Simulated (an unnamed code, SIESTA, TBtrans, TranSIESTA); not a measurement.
# Green-function transport: Ir(111) with the stacking steps - - -, part 2 of 4

A study of how the conductance of Ir(111) with the stacking steps - - - changes with the level of theory. The current runs along the third cell vector; the first and last atoms are layers of the leads.

SIESTA 5.4.2, TranSIESTA 5.4.2, TBtrans 5.4.2 and the unnamed code; PBE, numerical atomic orbitals (DZP), PseudoDojo norm-conserving files converted to PSML; other levels are named step by step (the session's first sound run).

So far. Step 2 (Bulk run of the lead): SIESTA lists orbital radii in bohr. The longest on the lead's atoms, 5.96 bohr, is 3.15 Å, so two such orbitals overlap up to 6.31 Å; the nearest atoms of layers two apart are 9.08 Å apart. The projectors of the pseudopotentials let the Hamiltonian reach a little farther than the overlap. Step 3 (Self-consistent junction, 0 V, case PBE, DZP): The open region is not held to a fixed charge; it ends 4.3e-4 electron over neutrality, which is small.

## (4) Transmission at zero bias, case PBE, DZP

This step: PBE, numerical atomic orbitals (DZP), PseudoDojo norm-conserving files converted to PSML; open system by non-equilibrium Green functions (TBtrans 5.4.2).

With the Hamiltonian fixed, the transmission follows on an energy grid along the real axis; no further self-consistency is needed.

Input file TBT.fdf:

```
TS.Voltage 0 eV
%block TBT.k
  18 0 0 0.0
  0 18 0 0.0
  0 0 1 0.0
%endblock TBT.k
%block TBT.Contour.line
  from -1.02 eV to 1.02 eV
  delta 0.04 eV
  method mid-rule
%endblock TBT.Contour.line
TBT.T.Bulk true
TBT.DOS.Gf true
TBT.T.Eig 0
TBT.Elecs.Eta 0.0001 eV
%include DEV.fdf
```

Launch:

```console
$ OMP_NUM_THREADS=1 mpirun -n 4 tbtrans TBT.fdf > dzp.tbt0.out
```

Numbers of over 12 decimals in the logs are rounded to 6 here.

Output:

```text
[set-up: chosen lines alone; mixer, timer, moment and ruler lines and repeats of a warning are left out throughout]
                           *  WELCOME TO TBtrans  *
reinit: Reading from file TBT.fdf
reinit: System Label: DEV
tbt: Number of transport k-points = 164
tbt: Electronic temperature (reference)             =  300.0000 K
tbt: No applied bias
tbt:           >> Electrodes <<
tbt: >> Left
tbt:   Chemical shift                               =    0.000000 eV
tbt:   Electronic temperature                       =  300.000000 K
tbt:   Electrode self-energy imaginary Eta          =  0.1000E-03 eV
tbt: >> Right
tbt:   Chemical shift                               =    0.000000 eV
tbt:   Electronic temperature                       =  300.000000 K
tbt:   Electrode self-energy imaginary Eta          =  0.1000E-03 eV
ts:              >> TBtrans contour <<
 Left principal cell is perfect!
 Right principal cell is perfect!
Region (9): [A]-device
  [ 4 -- 12 ]
  [ 1 -- 3 ]
  [ 4 -- 5 ]
  [ 13 -- 15 ]
  [ 11 -- 12 ]
Region (5): [TRI] device region
tbt: Estimated file size of DEV.TBT.nc: 9.199 MB
[...]
Currents (ensure entire Fermi function window):
Left -> Right, V [V] / I [A]:  0.00000     V /  0.00000     A
Left -> Right, V [V] / P [W]:  0.00000     V /  0.00000     W
```

Numbers from this step:

```
transmission at the Fermi level : 1.296
open channels of the lead       : 1.690
conductance                     : 1.270 G₀
conductance per area            : 1.52e15 S/m²
```

One spin. Transmission against energy, zero at the Fermi level:

| energy (eV) | transmission |
| --- | --- |
| -1.000 | 0.970 |
| -0.920 | 1.00 |
| -0.880 | 1.05 |
| -0.800 | 1.09 |
| -0.720 | 1.17 |
| -0.640 | 1.28 |
| -0.600 | 1.30 |
| -0.560 | 1.36 |
| -0.520 | 1.21 |
| -0.440 | 1.17 |
| -0.360 | 1.19 |
| -0.320 | 1.16 |
| -0.240 | 1.15 |
| -0.160 | 1.12 |
| -0.120 | 1.10 |
| -0.040 | 1.24 |
| 0.000 | 1.30 |
| 0.040 | 1.29 |
| 0.120 | 1.27 |
| 0.160 | 1.36 |
| 0.240 | 1.34 |
| 0.320 | 1.35 |
| 0.360 | 1.44 |
| 0.440 | 1.52 |
| 0.520 | 1.46 |
| 0.600 | 1.48 |
| 0.640 | 1.53 |
| 0.680 | 1.55 |
| 0.720 | 1.43 |
| 0.800 | 1.23 |
| 0.880 | 1.04 |
| 0.920 | 0.897 |
| 1.000 | 0.796 |

At the mean Fermi level; k in fractions of b1, b2. Transmission by k, the first 40 of 164 rows:

```
      k1         k2    weight       t
 -0.4444   5.81e-17  0.006173   1.262
 -0.3889   3.98e-17  0.006173  0.9998
 -0.3333   2.59e-17  0.006173   1.983
 -0.2778   4.51e-17  0.006173   1.747
 -0.2222   2.90e-17  0.006173   1.817
 -0.1667   1.29e-17  0.006173   1.775
 -0.1111   1.45e-17  0.006173   1.669
-0.05556   7.26e-18  0.006173   1.437
       0          0  0.003086   1.285
     0.5  -7.20e-17  0.003086   1.044
 -0.4444    0.05556  0.006173   1.069
 -0.3889    0.05556  0.006173  0.9375
 -0.3333    0.05556  0.006173    2.76
 -0.2778    0.05556  0.006173   1.203
 -0.2222    0.05556  0.006173   1.828
 -0.1667    0.05556  0.006173   1.882
 -0.1111    0.05556  0.006173   1.839
-0.05556    0.05556  0.006173   1.652
       0    0.05556  0.006173   1.437
 0.05556    0.05556  0.006173   1.437
  0.1111    0.05556  0.006173   1.652
  0.1667    0.05556  0.006173   1.839
  0.2222    0.05556  0.006173   1.882
  0.2778    0.05556  0.006173   1.828
  0.3333    0.05556  0.006173   1.203
  0.3889    0.05556  0.006173    2.76
  0.4444    0.05556  0.006173  0.9374
     0.5    0.05556  0.006173   1.069
 -0.4444     0.1111  0.006173  0.9942
 -0.3889     0.1111  0.006173   1.038
 -0.3333     0.1111  0.006173   1.175
 -0.2778     0.1111  0.006173   1.609
 -0.2222     0.1111  0.006173  0.5895
 -0.1667     0.1111  0.006173   1.953
 -0.1111     0.1111  0.006173   1.968
-0.05556     0.1111  0.006173   1.839
       0     0.1111  0.006173   1.669
 0.05556     0.1111  0.006173   1.652
  0.1111     0.1111  0.006173   1.669
  0.1667     0.1111  0.006173   1.839
```

Mulliken DOS an atom, one spin over height of the atomic layer and energy from the Fermi level.

Ten even steps from '_' (0.29 states/eV) to '@' (0.98 states/eV), each cell a mean:
```
==--==++++==------
****++++++++**++**
######****####**%%
@@%%@@%%%%@@%%%%@@
%%%%############%%
##**++****++****##
**++++++++++++++**
++====++++++======
------====--------
**============++**
==============----
::==--::::--==::--
__::::::::::::__..
____..____..______
__............__..
................::
==--------------==
==============--==
====**====**====++
::::::::::::::..::
..................
::............::..
```
Columns: height of the atomic layer (Å) from 7.82 to 25.7; rows upwards: energy from the Fermi level (eV) from -1 to 1.

One spin. Table of open channels of the lead by energy, zero at the Fermi level:

| energy (eV) | open channels of the lead |
| --- | --- |
| -1.000 | 1.54 |
| -0.960 | 1.54 |
| -0.880 | 1.50 |
| -0.840 | 1.50 |
| -0.800 | 1.50 |
| -0.720 | 1.54 |
| -0.680 | 1.59 |
| -0.640 | 1.65 |
| -0.560 | 1.71 |
| -0.520 | 1.63 |
| -0.440 | 1.52 |
| -0.400 | 1.56 |
| -0.360 | 1.52 |
| -0.280 | 1.45 |
| -0.240 | 1.45 |
| -0.200 | 1.45 |
| -0.120 | 1.45 |
| -0.080 | 1.52 |
| -0.040 | 1.58 |
| 0.000 | 1.69 |
| 0.040 | 1.69 |
| 0.080 | 1.71 |
| 0.120 | 1.75 |
| 0.200 | 1.78 |
| 0.240 | 1.78 |
| 0.280 | 1.75 |
| 0.360 | 1.87 |
| 0.400 | 1.86 |
| 0.440 | 1.99 |
| 0.520 | 2.04 |
| 0.560 | 1.97 |
| 0.640 | 2.02 |
| 0.680 | 1.97 |
| 0.720 | 1.91 |
| 0.800 | 1.75 |
| 0.840 | 1.69 |
| 0.880 | 1.56 |
| 0.960 | 1.25 |
| 1.000 | 1.16 |

One spin; device region. Density of states, device against energy, zero at the Fermi level; read off at these points:

```
energy (eV)  density of states, device (states/eV)
     -1.000                                   3.77
     -0.960                                   3.47
     -0.880                                   3.68
     -0.840                                   3.67
     -0.800                                   4.26
     -0.720                                   6.33
     -0.680                                   5.36
     -0.640                                   5.28
     -0.560                                   5.91
     -0.520                                   5.06
     -0.440                                   3.67
     -0.400                                   3.73
     -0.360                                   3.61
     -0.280                                   3.11
     -0.240                                   3.07
     -0.200                                   3.13
     -0.120                                   4.22
     -0.080                                   4.58
     -0.040                                   4.53
      0.000                                   4.93
      0.040                                   5.18
      0.080                                   5.92
      0.120                                   5.89
      0.200                                   4.96
      0.240                                   5.00
      0.280                                   4.87
      0.360                                   5.82
      0.400                                   5.94
      0.440                                   6.53
      0.520                                   6.74
      0.560                                   6.84
      0.640                                   7.64
      0.680                                   9.18
      0.720                                   7.68
      0.800                                   7.07
      0.840                                   6.61
      0.880                                   6.48
      0.960                                   6.41
      1.000                                   4.27
```

The conductance is 1.27 G0. By hand: With G0 = 2e²/h = 77.48 µS, G = 1.27 × 77.48 µS = 98.4 µS, a resistance of 10.2 kΩ a cell. Per area that is a resistance of 6.6e-4 Ω µm², or 0.152 fΩ m² once the contact resistance of the lead's 1.650 channels (thermal mean) is taken off.

## (5) The same cell by plane waves

This step: PBE, plane waves with PAW; transmission by layers (unnamed code).

Plane waves have no basis tied to the atoms, so this run checks the orbital bases from outside. It uses PAW potentials and a periodic cell whose end atoms stand for the leads. Level: PBE, plane waves with PAW; transmission by layers.

Input file input.yaml:

```yaml
crystal:
  lattice:
    - [2.7365032432, 0.0, 0.0]
    - [1.3682516216, 2.3698813261, 0.0]
    - [0.0, 0.0, 33.5151831265]
  atoms:
    - { symbol: Ir, position: [0.0, 0.0, 0.0333333333] }
    - { symbol: Ir, position: [0.333333333, 0.333333333, 0.1] }
    - { symbol: Ir, position: [0.666666667, 0.666666667, 0.1666666667] }
    - { symbol: Ir, position: [0.0, 0.0, 0.2333333333] }
    - { symbol: Ir, position: [0.333333333, 0.333333333, 0.3] }
    - { symbol: Ir, position: [0.666666667, 0.666666667, 0.3666666667] }
    - { symbol: Ir, position: [0.333333333, 0.333333333, 0.4333333333] }
    - { symbol: Ir, position: [0.0, 0.0, 0.5] }
    - { symbol: Ir, position: [0.666666667, 0.666666667, 0.5666666667] }
    - { symbol: Ir, position: [0.0, 0.0, 0.6333333333] }
    - { symbol: Ir, position: [0.333333333, 0.333333333, 0.7] }
    - { symbol: Ir, position: [0.666666667, 0.666666667, 0.7666666667] }
    - { symbol: Ir, position: [0.0, 0.0, 0.8333333333] }
    - { symbol: Ir, position: [0.333333333, 0.333333333, 0.9] }
    - { symbol: Ir, position: [0.666666667, 0.666666667, 0.9666666667] }
kpoints:
  mp_grid: { grid: [10, 10, 1] }
hamiltonian:
  xc: pbe
scf:
  occupations: { method: fermi_dirac, width: 0.05 }
output:
  transmission: { leads: [[0, 3]], e_range: [-1.0, 1.0], de: 0.04, kmesh: [18, 18] }
  write_potential: true
  write_density: true
  volumetric_format: npy
```

Launch:

```console
$ dft run input.yaml --threads 4 --pin off --max-ram 7168MiB --backend cpu --events-out ev --progress --plain --runs-dir out
```

Output:

```text
Engine: dft, x86_64-unknown-linux-gnu
Pseudopotentials: kind: paw
Pseudopotential: Ir, paw, valence charge 17, recommended cutoff 420 eV (normal), Ir.paw
Functional definition: PBE
  parameter kappa = 0.804
  parameter beta = 0.066725
  exchange = pbe_x(kappa = kappa, mu = beta*pi^2/3)
  correlation = pbe_c(beta = beta)
Crystal: 15 atoms, lattice volume = 217.352 Å³
Basis set: ecut = 420 eV, 4283 PW (Γ)
Bands: 153, of which v1, the nominal top of the filled ones, is band 128 counted from 1 (127 counted from 0)
Symmetry: 12 space group operations
Space group: P-3m1 (ITA 164), of the structure as read, at distance tolerance 6.0e-5 Å
k-points: 14 of 100
Non-local potential: Ir, projectors of the file, l = 0: 3, l = 1: 2, l = 2: 2, l = 3: 1
PAW form: soft (Blöchl's): semilocal exchange-correlation on the pseudo side does not see the compensation charge
PAW one-centre angular grid: Ir, 590 points (default); XC on 64 Gauss nodes
Initial density: superposition of atomic densities (neutral atoms: chi_scale 0, normalization atom), corrected by the library's trained network
Initial wavefunctions: pseudopotential atomic-orbital guess
Functional: x = pbe(κ = 0.804, μ = 0.219515), c = pbe(β = 0.066725)
SCF iter   1: F=—  HF=-179029.631102 eV  |F-HF|=—  |Δ(HF+E_count)|=         —  Δρ=6.26e-3  dr2=1.09e0  ethr=1.77e-3  ⟨swp⟩=5.0  Hψ=6576  notcnv=0  defer=48
preconditioner: auto → Kerker (q_TF=auto, 2.802 Å⁻¹)  [metal: Δε(μ)=0.019 eV  Ē_g=6.816 eV  σ=0.050 eV  W_gap=0.09  n_scr=82 (ndim 8)  ℏωp=29.3 eV  f_vac=0.000  D(μ)=11.96/eV (n_scr^D=146)]
SCF iter   2: F=—  HF=-179029.645097 eV  |F-HF|=—  |Δ(HF+E_count)|=   1.40e-2  Δρ=3.42e-3  dr2=4.83e-1  ethr=4.28e-4  ⟨swp⟩=1.4  Hψ=2475  notcnv=0  defer=65
SCF iter   3: F=—  HF=-179029.648365 eV  |F-HF|=—  |Δ(HF+E_count)|=   3.27e-3  Δρ=4.75e-4  dr2=2.70e-2  ethr=1.90e-4  ⟨swp⟩=1.0  Hψ=2068  notcnv=0  defer=65
SCF iter   4: F=—  HF=-179029.648161 eV  |F-HF|=—  |Δ(HF+E_count)|=   2.05e-4  Δρ=1.77e-4  dr2=2.01e-3  ethr=1.06e-5  ⟨swp⟩=1.0  Hψ=2068  notcnv=0  defer=65
SCF iter   5: F=—  HF=-179029.648179 eV  |F-HF|=—  |Δ(HF+E_count)|=   1.83e-5  Δρ=4.33e-5  dr2=6.09e-5  ethr=7.87e-7  ⟨swp⟩=1.0  Hψ=2068  notcnv=0  defer=65
SCF iter   6: F=—  HF=-179029.648113 eV  |F-HF|=—  |Δ(HF+E_count)|=   6.58e-5  Δρ=8.79e-6  dr2=1.43e-6  ethr=2.39e-8  ⟨swp⟩=1.0  Hψ=2068  notcnv=0  defer=65
SCF iter   7: F=—  HF=-179029.648113 eV  |F-HF|=—  |Δ(HF+E_count)|=   1.60e-8  Δρ=2.08e-6  dr2=1.79e-7  ethr=3.92e-11  ⟨swp⟩=6.5  Hψ=4911  notcnv=0
SCF iter   8: F=-179029.648113 eV  HF=-179029.648113 eV  |F-HF|=5.36e-9  |Δ(HF+E_count)|=   5.50e-9  Δρ=5.64e-7  dr2=5.78e-9  ethr=3.92e-11  ⟨swp⟩=2.0  Hψ=3049  notcnv=0
SCF 1 converged in 8 iterations: F = -179029.648113 eV  dr2 = 5.78e-9
  greatest PAW one-centre occupation: 1.000 electrons in one spin orbital (limit 2), on the Ir atom at site 14 (counted from 0), in its partial waves of l = 0
transmission: 222 of 2220 steps passed
transmission: 444 of 2220 steps passed
[...]
transmission: 2220 of 2220 steps passed
SCF converged after 8 iterations
Free energy (F): -179029.648113 eV
Harris-Foulkes:  -179029.648113 eV  (|F-HF|=5.36e-9)
Internal energy: -179029.543329 eV  (E = F + TS)
E sigma→0 (E₀):  -179029.595721 eV
Entropy (-TS):   -0.104784 eV (-6.986 meV/atom)
Fermi energy:    25.107613 eV
--- Per-component energies (eV) ---
  E_band       = -1403.787501
  E_kinetic    = 9337.033071
  E_local      = -16367.725065  (includes V_loc(G=0)·N_el)
  E_nonlocal   = 1087.843236
  E_hartree    = 6257.304224
  E_xc         = -4017.739668
  E_vxc        = -4499.086202  (∫ρ·V_xc dr)
  E_paw        = -138349.919363  (= ΣΔE_a)
  E_vpaw       = -3476.462121  (= ΣTr[D̂ρ^β])
  E_aug_tail   = 0.000806  (compensation charges beyond the density's cutoff)
  E_ewald      = -36976.340571
  E_smearing   = -0.104784  (= −TS)
  E_closure    = 0.000000  (closes the sum)
  Σ components = -179029.648113   (vs F -179029.648113, Δ=0.00e0)
--- Band table (eV; the first three rows and the last of 14) ---
  k-point 0: bands = [... 124 lower, 23.8209, 23.8209, 23.8677, 23.8677, 23.8929, 23.8929, 24.0170, 24.0170, ... 21 higher]
  k-point 1: bands = [... 124 lower, 23.4544, 23.4911, 23.6088, 23.6746, 23.7677, 23.8964, 24.0029, 24.0317, ... 21 higher]
  k-point 2: bands = [... 124 lower, 23.2053, 23.2951, 23.5664, 23.7005, 23.8325, 23.8439, 24.0784, 24.1488, ... 21 higher]
  k-point 13: bands = [... 124 lower, 25.3719, 25.4661, 25.5205, 25.5886, 25.5888, 25.6600, 25.6792, 25.7086, ... 21 higher]
--- Transmission ---
  basis      : 55 plane waves across, 60 finite elements along
  points     : 37, standing for a mesh of 18 x 18
  energies   : 51 from -1.000000 to 1.000000 eV about the Fermi level, 0.040000 eV apart; the leads are filled to 0.000000 eV, and channels, transmission and decay are at 0.000000 eV
  crystal 0  : Ir3, at the sites [0, 3], period 6.7030 Å, over 29.05 Å; its Hamiltonian steps by up to 19.8 meV
    offset         : up to 0.0000 Å between an atom of the period and one for which it stands
    channels       : 1.672840e0 a spin
    conductance    : none, the energies end too early or step too widely for 300 K: set another output.transmission.e_range or a lower de, or, where they end at an eighth of basis.ecutwfc, a higher one
  junction   : crystal 0 to crystal 0, -0.70 to 26.11 Å
    transmission   : 1.251900e0 a spin
    conductance    : none, the energies end too early or step too widely for 300 K: set another output.transmission.e_range or a lower de, or, where they end at an eighth of basis.ecutwfc, a higher one
```

Elapsed: 56 s, on 4 threads; peak memory 1.1 GiB.

This step gave:

| Property | Result |
| --- | --- |
| free energy | -179029.6481 eV |
| transmission at the Fermi level | 1.252 |

One spin. Transmission against energy, zero at the Fermi level:

```
energy (eV)  transmission
     -1.000         0.954
     -0.920          1.01
     -0.800          1.07
     -0.720          1.13
     -0.600          1.28
     -0.560          1.31
     -0.520          1.20
     -0.440          1.15
     -0.320          1.15
     -0.240          1.14
     -0.160          1.07
     -0.040          1.23
      0.000          1.25
      0.040          1.27
      0.160          1.32
      0.240          1.31
      0.320          1.36
      0.440          1.49
      0.520          1.42
      0.600          1.46
      0.640          1.56
      0.720          1.51
      0.800          1.30
      0.920         0.972
      1.000         0.839
```

One spin. Open channels of the lead against energy, zero at the Fermi level:

```
energy (eV)  open channels of the lead
     -1.000                        1.5
     -0.920                       1.46
     -0.800                       1.46
     -0.720                       1.52
     -0.600                       1.62
     -0.520                       1.64
     -0.440                       1.47
     -0.320                       1.45
     -0.240                       1.45
     -0.160                       1.41
     -0.040                       1.56
      0.000                       1.67
      0.040                       1.69
      0.160                       1.84
      0.240                       1.71
      0.320                       1.73
      0.440                       1.95
      0.520                       1.95
      0.600                       1.91
      0.720                       2.01
      0.800                       1.77
      0.920                       1.47
      1.000                       1.14
```

The transmission at the Fermi level is 1.25.

At the Fermi level the transmission is 1.25.

(Part 2 of 4 ends here.)

[Logs are printed without paths, hosts, clocks, repeated set-up lines and the standing remarks that a program may print on its own settings, such as how far it seeks lower states.]

[Hosts, paths, dates, database ids (printed as entryN), source tags and the programs' standing remarks are cut or masked in the printed files.]

[The hand estimate by Mott's formula is printed only where it lies within 25 % of the full integral.]
